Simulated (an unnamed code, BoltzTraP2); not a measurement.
# Carriers in KYSe2 (invented, CuAu-ordered zincblende type), part 2 of 3

How do electrons and holes move in KYSe2 (invented, CuAu-ordered zincblende type)? Find the band edges, their curvature and the transport coefficients against doping.

unnamed code; DFT LDA, scalar-relativistic, plane waves, PAW.

So far, gap on the ground-state mesh (eV): step 2 (a first look on a coarse mesh) 1.78; step 3 (relaxing cell and atoms) 2.54.

## Step 4: Relaxing the structure

Band edges move by tens of meV for each per cent of volume, so cell and ions are relaxed before anything is read from the bands.

input.yaml reads:

```yaml
crystal:
  lattice:
    - [4.3755945734, 0.0, 0.0]
    - [0.0, 4.3755945734, 0.0]
    - [0.0, 0.0, 7.5414804012]
  atoms:
    - { symbol: K, position: [0.0, 0.0, 0.0] }
    - { symbol: "Y", position: [0.5, 0.5, 0.5] }
    - { symbol: Se, position: [0.0, 0.5, 0.293712333] }
    - { symbol: Se, position: [0.5, 0.0, 0.706287667] }
kpoints:
  mp_grid: { grid: [6, 6, 4] }
hamiltonian:
  xc: lda
scf:
  occupations: { method: gaussian, width: 0.02 }
output:
  forces: true
  stress: true
  eigenvalues: true
  write_density: true
  write_potential: true
  elf: true
  volumetric_format: npy
relax:
  adjacent_minimum: "off"
  f_tol: 0.005
  max_steps: 80
  cell: { stress_tol: 0.05 }
```

The run is started by

```
$ dft run input.yaml --threads 2 --pin off --max-ram 5120MiB --backend cpu --events-out ev --progress --plain --runs-dir out
```

Numbers of over 12 decimals in the logs are rounded to 6 here.

The program printed:

```text
[...]
Crystal: 4 atoms, lattice volume = 144.388 Å³
Basis set: ecut = 420 eV, 2865 PW (Γ)
Bands: 32, of which v1, the nominal top of the filled ones, is band 26 counted from 1 (25 counted from 0)
Symmetry: 8 space group operations
[...]
k-points: 30 of 144 (time reversal used)
[...]
SCF iter   1: F=—  HF=-16014.163645 eV  |F-HF|=—  |Δ(HF+E_count)|=         —  Δρ=4.51e-3  dr2=1.81e-2  ethr=1.77e-3  ⟨swp⟩=7.2  Hψ=4362  notcnv=0
[...]
SCF iter   7: F=-16014.159369 eV  HF=-16014.159369 eV  |F-HF|=8.86e-9  |Δ(HF+E_count)|=   2.88e-7  Δρ=3.31e-6  dr2=2.33e-8  ethr=1.92e-10  ⟨swp⟩=12.1  Hψ=6694  notcnv=0
SCF 1 converged in 7 iterations: F = -16014.159369 eV  dr2 = 2.33e-8
  Residual-converged pass: ⟨swp⟩=1.0  Hψ=1080  notcnv=0  max |occ|·‖R‖ = 7.1e-9 eV (tolerance 1.0e-8 eV)  dr2=2.33e-8  dr2_onsite=8.18e-9  max |Δocc| = 0.0e0
[...]
relax step   1: F+E_penalty+E_count = -16014.15936913 eV  Δ(F+E_penalty+E_count) = +0.000e0 eV  max|allowed force component| = 7.812e-3 eV/Å  Δτ_max = 0.0000 Å  P = +0.038 GPa  Ω = 144.388 Å³  (7 SCF iters, dr2 threshold 1.00e-7 eV, accepted)
Crystal: 4 atoms, lattice volume = 144.564 Å³
Basis set: ecut = 420 eV, 2897 PW (Γ)
[...]
SCF iter   5: F=-16014.159418 eV  HF=-16014.159418 eV  |F-HF|=9.84e-10  |Δ(HF+E_count)|=  6.73e-10  Δρ=1.35e-6  dr2=3.87e-9  ethr=2.39e-11  ⟨swp⟩=7.0  Hψ=5002  notcnv=0
SCF 2 converged in 5 iterations: F = -16014.159418 eV  dr2 = 3.87e-9
relax step   2: F+E_penalty+E_count = -16014.15941799 eV  Δ(F+E_penalty+E_count) = -4.885e-5 eV  max|allowed force component| = 1.818e-3 eV/Å  Δτ_max = 0.0016 Å  P = +0.011 GPa  Ω = 144.564 Å³  energy of the carried Pulay correction = -1.217e-5 eV  (5 SCF iters, dr2 threshold 1.24e-8 eV, accepted)
[...]
SCF iter   5: F=-16014.159429 eV  HF=-16014.159429 eV  |F-HF|=0.00e0  |Δ(HF+E_count)|=  8.55e-11  Δρ=7.93e-8  dr2=2.49e-11  ethr=1.00e-12  ⟨swp⟩=5.1  Hψ=3700  notcnv=0
SCF 3 converged in 5 iterations: F = -16014.159429 eV  dr2 = 2.49e-11
relax step   3: F+E_penalty+E_count = -16014.15942895 eV  Δ(F+E_penalty+E_count) = -1.096e-5 eV  max|allowed force component| = 1.842e-3 eV/Å  Δτ_max = 0.0000 Å  P = +0.011 GPa  Ω = 144.564 Å³  stress off target by 2.81e-2 GPa  SCF on the basis re-selected at this cell (its energy is not comparable with the rows above)  (5 SCF iters)
basis re-selected at this cell: Δ(F+E_penalty+E_count) = -1.096e-5 eV, ΔP = +0.000 GPa vs the last step (what re-selecting the basis moved, of the pressure what is left beyond the Pulay correction that the steps carried, after the strain that the cell walked since its last selection, with what the two solves' SCF thresholds leave and, on support functions, any second-order correction that the steps lacked; it is no m [...]
SCF converged after 5 iterations
Free energy (F): -16014.159429 eV
[...]
Internal energy: -16014.159429 eV  (E = F + TS)
E sigma→0 (E₀):  -16014.159429 eV
Fermi energy:    4.902403 eV
[...]
--- Forces (eV/Å), atoms counted from 1 ---
  atom   1  K     -0.00000000     0.00000000     0.00000000
  atom   2  Y     -0.00000000     0.00000000     0.00000000
  atom   3  Se    -0.00000000     0.00000000     0.00184160
  atom   4  Se     0.00000000     0.00000000    -0.00184160
  max |Σ_I F_I| component: 1.06e-17 eV/Å
--- Stress (GPa, compression-positive) ---
        0.002214       0.000000      -0.000000
        0.000000       0.002214       0.000000
       -0.000000       0.000000       0.028054
  P = ⅓ Tr σ = 0.0108 GPa (0.108 kbar)
--- Band table (eV; the first three rows and the last of 30) ---
  k-point 0: bands = [... 22 lower, 2.4399, 2.4399, 3.6365, 3.6365, 6.1682, 6.9952, 7.0548, 7.6243, ... 2 higher]
  k-point 1: bands = [... 22 lower, 2.4492, 2.4492, 3.6182, 3.6182, 6.4006, 7.0015, 7.2961, 7.6264, ... 2 higher]
  k-point 2: bands = [... 22 lower, 2.4588, 2.4588, 3.5998, 3.5998, 6.6120, 7.0769, 7.6285, 7.8528, ... 2 higher]
  k-point 29: bands = [... 22 lower, 2.4570, 2.9449, 3.0429, 3.0429, 6.2497, 6.2497, 7.5399, 7.8395, ... 2 higher]
--- Relaxed structure (2 steps of the walk, 2 accepted, 1 SCFs on fresh bases) ---
[...]
cell:  # Å, volume = 144.5637 Å³
    - [4.376159, 0.0, 0.0]
    - [0.0, 4.376159, 0.0]
    - [0.0, 0.0, 7.548714]
  atoms:
    - { symbol: K, position: [0, 0.0, 0.0] }
    - { symbol: Y, position: [0.5, 0.5, 0.500000] }
    - { symbol: Se, position: [0, 0.5, 0.293927] }
    - { symbol: Se, position: [0.5, 0.0, 0.706073] }
```

It took 34 s on 2 threads of Arm Neoverse N1, shared host; peak memory 0.43 GiB.

Little changed from the start: no atom moved by 0.005 Å and no cell edge by 0.1 %.

This step gave:

| Quantity | Value |
| --- | --- |
| free energy | -16014.1594 eV |
| pressure | 0.01083 GPa |
| energy per atom | -4003.5399 eV |
| volume per atom | 36.14 Å³ |
| gap on the ground-state mesh | 2.532 eV |
| direct gap on the ground-state mesh | 2.532 eV |

Electrostatic potential energy in the ac plane at fractional y = 0.000, with atoms of K and Se within 0.2 Å of it. With pseudopotentials it is smooth inside the atoms' cores, unlike the true potential.

Ten even steps from '_' (-31 eV) to '@' (10 eV), each cell a mean:
```
____::##%%@@@@@@@@@@%%**..__
__..++%%%%@@@@@@@@@@%%##--..
++**##%%@@@@@@@@@@@@@@%%##**
%%%%%%@@%%%%##**##%%@@@@%%%%
@@@@@@@@%%++======**%%@@@@@@
@@@@@@%%**==++**++==##@@@@@@
@@@@@@%%++==####**==**@@@@@@
@@@@@@%%++==**##++==##@@@@@@
@@@@@@@@##====++==++%%@@@@@@
@@@@@@@@%%##++++++##@@@@@@@@
@@@@@@@@@@@@%%%%%%@@@@@@@@@@
@@@@@@@@@@@@@@@@@@@@@@@@@@@@
@@@@@@@@@@@@@@@@@@@@@@@@@@@@
@@@@@@@@@@@@@@@@@@@@@@@@@@@@
@@@@@@@@@@@@@@@@@@@@@@@@@@@@
@@@@@@@@@@@@@@@@@@@@@@@@@@@@
@@@@@@@@@@@@@@@@@@@@@@@@@@@@
@@@@@@@@@@@@@@@@@@@@@@@@@@@@
@@@@@@@@@@@@@@@@@@@@@@@@@@@@
%%%%@@@@@@@@@@@@@@@@@@@@@@%%
**##%%%%@@@@@@@@@@@@@@%%%%##
::--**%%%%@@@@@@@@@@%%##++::
____--##%%@@@@@@@@@@%%**..__
____..**%%@@@@@@@@%%%%++____
```
Columns run along a (4.4 Å; values clipped at the 3rd and 97th percentile), rows up along c (7.5 Å). Atoms in or near the plane, at fractional coordinates: K at (0.00, 0.00), Se at (0.50, 0.71).

ELF in the ac plane at fractional y = 0.000, with atoms of K and Se within 0.2 Å of it. It is the smooth field of the valence electrons, not physical close to the nuclei.

Ten even steps from '_' (0.00) to '@' (0.87), each cell a mean:
```
%%@@@@**..__..--..__::%%@@@@
@@@@%%--__::++**==....++@@@@
%%##--..::**%%%%%%++....++%%
--::__::**%%@@@@@@%%++....::
____::**%%@@@@%%@@@@%%==..__
__..++%%@@%%**++##@@@@##--__
__::**%%@@##--..==%%@@%%++..
__::**%%@@##==::++%%%%%%++..
__..++%%%%%%##**%%%%%%##==..
__..==##%%%%%%%%%%%%%%**--__
____::++##%%%%%%%%%%**==..__
____..::++########**==::____
________::--==++==--..______
__________..::::....________
____________________________
____________________________
____________________________
____________________________
____________________________
....______________________..
##**--..______________::==**
@@@@%%++..__________::**@@@@
@@@@@@##::__________==%%@@@@
**@@@@##::__________==@@@@%%
```
Columns run along a (4.4 Å), rows up along c (7.5 Å). Atoms in or near the plane, at fractional coordinates: K at (0.00, 0.00), Se at (0.50, 0.71).

Valence density in the ac plane at fractional y = 0.000, with atoms of K and Se within 0.2 Å of it. It is the smooth field of the valence electrons, not physical close to the nuclei.

Ten steps, logarithmic in the rise over the least value, from '0' (0 e/Å³) to '9' (35 e/Å³), each cell a mean:
```
55310000000245
44210000000134
22100001000012
00001112110000
00001233321000
00012477631000
00012589842100
00012589731000
00011356421000
00001122211000
00000111100000
00000000000000
00000000000000
00000000000000
00000000000000
00000000000000
00000000000000
00000000000000
00000000000000
00000000000000
11000000000011
33200000000123
54310000000245
55310000000245
```
Columns run along a (4.4 Å), rows up along c (7.5 Å). Atoms in or near the plane, at fractional coordinates: K at (0.00, 0.00), Se at (0.50, 0.71).

## Step 5: Tight relaxation

The runs that follow take small differences, which need a base closer to rest than an ordinary relaxation gives.

input.yaml reads:

```yaml
crystal:
  lattice:
    - [4.3761593424, 0.0, 0.0]
    - [0.0, 4.3761593424, 0.0]
    - [0.0, 0.0, 7.5487141325]
  atoms:
    - { symbol: K, position: [0.0, 0.0, 0.0] }
    - { symbol: "Y", position: [0.5, 0.5, 0.5] }
    - { symbol: Se, position: [0.0, 0.5, 0.2939272854] }
    - { symbol: Se, position: [0.5, 0.0, 0.7060727146] }
kpoints:
  mp_grid: { grid: [6, 6, 4] }
hamiltonian:
  xc: lda
scf:
  occupations: { method: fixed }
output:
  forces: true
  stress: true
  eigenvalues: true
relax:
  adjacent_minimum: "off"
  f_tol: 0.001
  max_steps: 60
  cell: { stress_tol: 0.01 }
```

The program printed:

```text
[...]
Crystal: 4 atoms, lattice volume = 144.564 Å³
Basis set: ecut = 420 eV, 2897 PW (Γ)
Bands: 32, of which v1, the nominal top of the filled ones, is band 26 counted from 1 (25 counted from 0)
Symmetry: 8 space group operations
[...]
k-points: 30 of 144 (time reversal used)
[...]
--- Relaxed structure (3 steps of the walk, 3 accepted, 1 SCFs on fresh bases) ---
[...]
cell:  # Å, volume = 144.6136 Å³
    - [4.374678, 0.0, 0]
    - [0.0, 4.374678, 0.0]
    - [0, 0.0, 7.556435]
  atoms:
    - { symbol: K, position: [0, 0.0, 0] }
    - { symbol: Y, position: [0.5, 0.5, 0.5] }
    - { symbol: Se, position: [0, 0.5, 0.293991] }
    - { symbol: Se, position: [0.5, 0.0, 0.706009] }
[key lines of the parts left out:]
SCF converged after 5 iterations
Free energy (F): -16014.159441 eV
Fermi energy:    3.636508 eV
P = ⅓ Tr σ = -0.0002 GPa (-0.002 kbar)
```

Run time: 41 s. Hardware: 2 threads; peak memory 0.43 GiB.

Relaxation path:

| step | energy less that of the first step (eV) | largest force component (eV/Å) | pressure (GPa) | volume (Å³) |
| --- | --- | --- | --- | --- |
| 1 | 0.0000 | 0.0019 | 0.01 | 144.56 |
| 2 | 0.0000 | 0.0009 | 0.00 | 144.61 |
| 3 | 0.0000 | 0.0006 | 0.00 | 144.61 |
| 4* | 0.0000 | 0.0006 | 0.00 | 144.61 |

Relaxation steps marked * repeat the geometry before them on a plane-wave basis chosen anew for their cell, so energy and pressure can jump there.

Forces are held to the 8 operations that the run works with; a distortion that breaks them can't arise in this run.

| conventional cell, symmetrised | before | after | change |
| --- | --- | --- | --- |
| a (Å) | 4.376 | 4.375 | -0.0 % |
| b (Å) | 4.376 | 4.375 | -0.0 % |
| c (Å) | 7.549 | 7.556 | +0.1 % |
| volume (Å³/atom) | 36.14 | 36.15 | +0.0 % |

Final coordinates:

```xyz
4
Lattice="4.3747 0.0000 0.0000 0.0000 4.3747 0.0000 0.0000 0.0000 7.5564" Properties=species:S:1:pos:R:3 pbc="T T T"
K     0.0000    0.0000    0.0000
Y     2.1873    2.1873    3.7782
Se    0.0000    2.1873    2.2215
Se    2.1873    0.0000    5.3349
```

This step gave:

```yaml
pressure: -2.35e-4 GPa
volume_per_atom: 36.15 Å³
gap_on_the_ground_state_mesh: 2.528 eV
direct_gap_on_the_ground_state_mesh: 2.528 eV
```

## Step 6: Band mesh and path

Transport needs the bands over the whole zone. They are solved at fixed density on 14×14×8 points, with empty bands.

input.yaml reads:

```yaml
crystal:
  lattice:
    - [4.3746781709, 0.0, 0.0]
    - [0.0, 4.3746781709, 0.0]
    - [0.0, 0.0, 7.5564352342]
  atoms:
    - { symbol: K, position: [0.0, 0.0, 0.0] }
    - { symbol: "Y", position: [0.5, 0.5, 0.5] }
    - { symbol: Se, position: [0.0, 0.5, 0.2939914541] }
    - { symbol: Se, position: [0.5, 0.0, 0.7060085459] }
kpoints:
  mp_grid: { grid: [6, 6, 4] }
  band_path:
    path:
      - [[0.0, 0.0, 0.0], [0.0, 0.5, 0.0], [0.5, 0.5, 0.0], [0.0, 0.0, 0.0], [0.0, 0.0, 0.5], [0.0, 0.5, 0.5], [0.5, 0.5, 0.5], [0.0, 0.0, 0.5]]
      - [[0.0, 0.5, 0.0], [0.0, 0.5, 0.5]]
      - [[0.5, 0.5, 0.0], [0.5, 0.5, 0.5]]
    npoints: 8
hamiltonian:
  xc: lda
scf:
  occupations: { method: gaussian, width: 0.01 }
  n_extra_bands: 10
output:
  eigenvalues: true
  boltztrap: { nscf_kmesh: [14, 14, 8] }
checkpoint:
  read: start.run
  write: ck
  compress: false
  write_wavefunctions: false
  write_every: 100000
```

The program printed:

```text
[...]
Crystal: 4 atoms, lattice volume = 144.614 Å³
Basis set: ecut = 420 eV, 2897 PW (Γ)
Bands: 36, of which v1, the nominal top of the filled ones, is band 26 counted from 1 (25 counted from 0)
Symmetry: 8 space group operations
[...]
k-points: 30 of 144 (time reversal used)
[...]
SCF iter   1: F=—  HF=-16014.159441 eV  |F-HF|=—  |Δ(HF+E_count)|=         —  Δρ=1.90e-7  dr2=7.45e-11  ethr=2.24e-8  ⟨swp⟩=3.4  Hψ=7656  notcnv=0
eigensolver tolerance schedule: the retry pair's looser diagonalisation over-reported the residual by 156732.86 of it (diagonalisation noise at an unbounded share of the residual, at the tolerance the schedule requests for it); recorded, not acted on — ethr = c·dr2/N_el stays at c = 1.0e-1
[...]
SCF iter   2: F=-16014.159441 eV  HF=-16014.159441 eV  |F-HF|=3.64e-11  |Δ(HF+E_count)|=   8.62e-8  Δρ=1.28e-7  dr2=4.87e-11  ethr=1.00e-12  ⟨swp⟩=5.5  Hψ=3540  notcnv=0
SCF 1 converged in 2 iterations: F = -16014.159441 eV  dr2 = 4.87e-11
[...]
NSCF: frozen V_eff on 75 k-points
[...]
SCF converged after 2 iterations
Free energy (F): -16014.159441 eV
[...]
Internal energy: -16014.159441 eV  (E = F + TS)
E sigma→0 (E₀):  -16014.159441 eV
Fermi energy:    4.900599 eV
[...]
--- Band table (eV; the first three rows and the last of 30) ---
  k-point 0: bands = [... 22 lower, 2.4395, 2.4395, 3.6365, 3.6365, 6.1647, 6.9929, 7.0499, 7.6247, ... 6 higher]
  k-point 1: bands = [... 22 lower, 2.4488, 2.4488, 3.6183, 3.6183, 6.3980, 6.9954, 7.2924, 7.6268, ... 6 higher]
  k-point 2: bands = [... 22 lower, 2.4583, 2.4583, 3.5999, 3.5999, 6.6112, 7.0687, 7.6289, 7.8479, ... 6 higher]
  k-point 29: bands = [... 22 lower, 2.4564, 2.9422, 3.0395, 3.0395, 6.2485, 6.2485, 7.5403, 7.8421, ... 6 higher]
```

Elapsed: 80 s, on 2 threads; peak memory 0.67 GiB.

Electronic bands along the path, in eV, zero at the Fermi level of the run; v1 is the highest filled band, c1 the lowest empty one:

| point | v4 | v3 | v2 | v1 | c1 | c2 | c3 | c4 |
| --- | --- | --- | --- | --- | --- | --- | --- | --- |
| Γ | -2.46 | -2.46 | -1.26 | -1.26 | 1.26 | 2.09 | 2.15 | 2.72 |
| halfway | -2.39 | -2.37 | -1.97 | -1.34 | 1.94 | 2.32 | 2.60 | 2.70 |
| X | -2.65 | -2.31 | -2.07 | -1.42 | 2.41 | 2.78 | 2.79 | 3.00 |
| halfway | -2.38 | -2.25 | -1.96 | -1.61 | 1.77 | 1.84 | 2.66 | 3.07 |
| M | -2.28 | -1.86 | -1.86 | -1.60 | 1.34 | 1.34 | 2.74 | 2.80 |
| halfway | -2.40 | -2.33 | -2.19 | -1.55 | 1.84 | 1.96 | 2.61 | 3.21 |
| Γ | -2.46 | -2.46 | -1.26 | -1.26 | 1.26 | 2.09 | 2.15 | 2.72 |
| halfway | -2.45 | -2.45 | -1.28 | -1.28 | 1.50 | 2.10 | 2.39 | 2.73 |
| Z | -2.44 | -2.44 | -1.30 | -1.30 | 1.71 | 2.17 | 2.73 | 2.95 |
| halfway | -2.61 | -2.38 | -1.82 | -1.36 | 2.02 | 2.70 | 2.74 | 2.88 |
| R | -2.59 | -2.31 | -1.86 | -1.43 | 2.49 | 2.88 | 2.97 | 3.01 |
| halfway | -2.46 | -2.25 | -1.95 | -1.77 | 1.81 | 1.93 | 2.66 | 3.26 |
| A | -2.44 | -1.96 | -1.86 | -1.86 | 1.35 | 1.35 | 2.64 | 2.94 |
| halfway | -2.54 | -2.36 | -2.05 | -1.68 | 1.94 | 2.14 | 2.75 | 3.37 |
| Z | -2.44 | -2.44 | -1.30 | -1.30 | 1.71 | 2.17 | 2.73 | 2.95 |
| jump to X | -2.65 | -2.31 | -2.07 | -1.42 | 2.41 | 2.78 | 2.79 | 3.00 |
| halfway | -2.62 | -2.31 | -1.96 | -1.42 | 2.45 | 2.83 | 2.84 | 2.99 |
| R | -2.59 | -2.31 | -1.86 | -1.43 | 2.49 | 2.88 | 2.97 | 3.01 |
| jump to M | -2.28 | -1.86 | -1.86 | -1.60 | 1.34 | 1.34 | 2.74 | 2.80 |
| halfway | -2.36 | -1.86 | -1.86 | -1.77 | 1.34 | 1.34 | 2.70 | 2.99 |
| A | -2.44 | -1.96 | -1.86 | -1.86 | 1.35 | 1.35 | 2.64 | 2.94 |

On this path the gap is direct, 2.53 eV, with the valence top at Γ and the conduction bottom at Γ.

## Step 7: Effective masses

Central differences along 13 directions give the curvature at each extremum. Two step lengths are used, which the caption names.

input.yaml, the sections that differ from step 6:

```yaml
kpoints:
  mp_grid: { grid: [6, 6, 4] }
output:
  eigenvalues: true
  eigenstates:
    kpoints:
      - [0.0, 0.0, 0.0]
      - [0.005570013, 0.0, 0.0]
      - [0.0, 0.005570013, 0.0]
      - [0.0, 0.0, 0.009621152]
      - [0.003938594, 0.003938594, 0.0]
      - [0.003938594, -0.003938594, 0.0]
      - [0.003938594, 0.0, 0.006803182]
      - [0.003938594, 0.0, -0.006803182]
      [... 204 more points cut here ...]
# crystal, hamiltonian, scf, checkpoint: as in step 6
```

The program printed:

```text
[...]
Crystal: 4 atoms, lattice volume = 144.614 Å³
Basis set: ecut = 420 eV, 2897 PW (Γ)
Bands: 36, of which v1, the nominal top of the filled ones, is band 26 counted from 1 (25 counted from 0)
Symmetry: 8 space group operations
[...]
k-points: 30 of 144 (time reversal used)
[...]
SCF iter   2: F=-16014.159441 eV  HF=-16014.159441 eV  |F-HF|=3.64e-11  |Δ(HF+E_count)|=   8.62e-8  Δρ=1.28e-7  dr2=4.87e-11  ethr=1.00e-12  ⟨swp⟩=5.5  Hψ=3540  notcnv=0
SCF 1 converged in 2 iterations: F = -16014.159441 eV  dr2 = 4.87e-11
[...]
SCF converged after 2 iterations
Free energy (F): -16014.159441 eV
[...]
Internal energy: -16014.159441 eV  (E = F + TS)
E sigma→0 (E₀):  -16014.159441 eV
Fermi energy:    4.900599 eV
[...]
--- Band table (eV; the first three rows and the last of 30) ---
  k-point 0: bands = [... 22 lower, 2.4395, 2.4395, 3.6365, 3.6365, 6.1647, 6.9929, 7.0499, 7.6247, ... 6 higher]
  k-point 1: bands = [... 22 lower, 2.4488, 2.4488, 3.6183, 3.6183, 6.3980, 6.9954, 7.2924, 7.6268, ... 6 higher]
  k-point 2: bands = [... 22 lower, 2.4583, 2.4583, 3.5999, 3.5999, 6.6112, 7.0687, 7.6289, 7.8479, ... 6 higher]
  k-point 29: bands = [... 22 lower, 2.4564, 2.9422, 3.0395, 3.0395, 6.2485, 6.2485, 7.5403, 7.8421, ... 6 higher]
```

Elapsed: 84 s, on 2 threads; peak memory 0.74 GiB; 2.8 min of CPU time.

This step gave:

- gap: 2.528 eV
- least direct gap at the extrema: 2.528 eV

Principal masses from central differences at 0.008 and 0.03 1/Å; none where several bands meet, where no mass tensor could be fitted or where the gap at the point is too small for a parabola. Band extrema:

| band | point | k1 | k2 | k3 | valleys in the zone | degeneracy | E - E_VBM (eV) | direct gap there (eV) | m1 (m_e) | m2 (m_e) | m3 (m_e) | DOS mass of one valley (m_e) | conductivity mass (m_e) | non-parabolicity (1/eV) |
| --- | --- | --- | --- | --- | --- | --- | --- | --- | --- | --- | --- | --- | --- | --- |
| conduction | Γ | 0 | 0 | 0 | 1 | 1 | 2.528 | 2.528 | 0.352 | 0.352 | 0.558 | 0.41 | 0.401 | - |
| conduction | M | -0.5 | -0.5 | 0 | 1 | 2 | 2.606 | 2.941 | - | - | - | - | - | - |
| valence | Γ | 0 | 0 | 0 | 1 | 2 | 0 | 2.528 | - | - | - | - | - | - |
| valence | M | -0.5 | -0.5 | 0 | 1 | 1 | -0.3344 | 2.941 | 0.822 | 5.78 | 5.78 | 3.02 | 1.92 | - |

Cartesian directions of the cell. Directional masses, by row:

| band | point | branch from the edge | offset from the edge (eV) | m along 100 (m_e) | m along 010 (m_e) | m along 001 (m_e) | m along 110 (m_e) | m along 101 (m_e) | m along 011 (m_e) | m along 111 (m_e) |
| --- | --- | --- | --- | --- | --- | --- | --- | --- | --- | --- |
| conduction | Γ | 1 | 0 | 0.352 | 0.352 | 0.558 | 0.352 | 0.432 | 0.432 | 0.401 |
| conduction | M | 1 | 0 | 3.69 | 3.69 | 48.9 | 2.35 | 6.97 | 6.97 | 3.44 |
| conduction | M | 2 | 0 | 0.956 | 0.956 | 48.9 | 1.13 | 1.87 | 1.87 | 1.68 |
| valence | Γ | 1 | 0 | 5.51 | 5.51 | 7.44 | 1.94 | 6.31 | 6.31 | 2.57 |
| valence | Γ | 2 | 0 | 0.461 | 0.461 | 7.44 | 0.543 | 0.866 | 0.866 | 0.786 |
| valence | M | 1 | 0 | 5.76 | 5.76 | 0.822 | 5.78 | 1.44 | 1.44 | 1.92 |

The band alignment (eV, zero at the valence-band maximum):

|  | energy (eV) |
| --- | --- |
| conduction Γ | 2.53 |
| conduction M | 2.61 |
| conduction M | 2.61 |
| valence Γ | 0.00 |
| valence Γ | 0.00 |
| valence M | -0.33 |

The refined gap is 2.528 eV, within a few meV of the value on the ground-state mesh.

(Part 2 of 3 ends here.)

[Launcher and loader lines and one remark on files are left out of these logs.]

[Logs are printed without paths, hosts, clocks, repeated set-up lines and the standing remarks that a program may print on its own settings, such as how far it seeks lower states.]

[Hosts, paths, dates, database ids (printed as entryN), source tags and the programs' standing remarks are cut or masked in the printed files.]
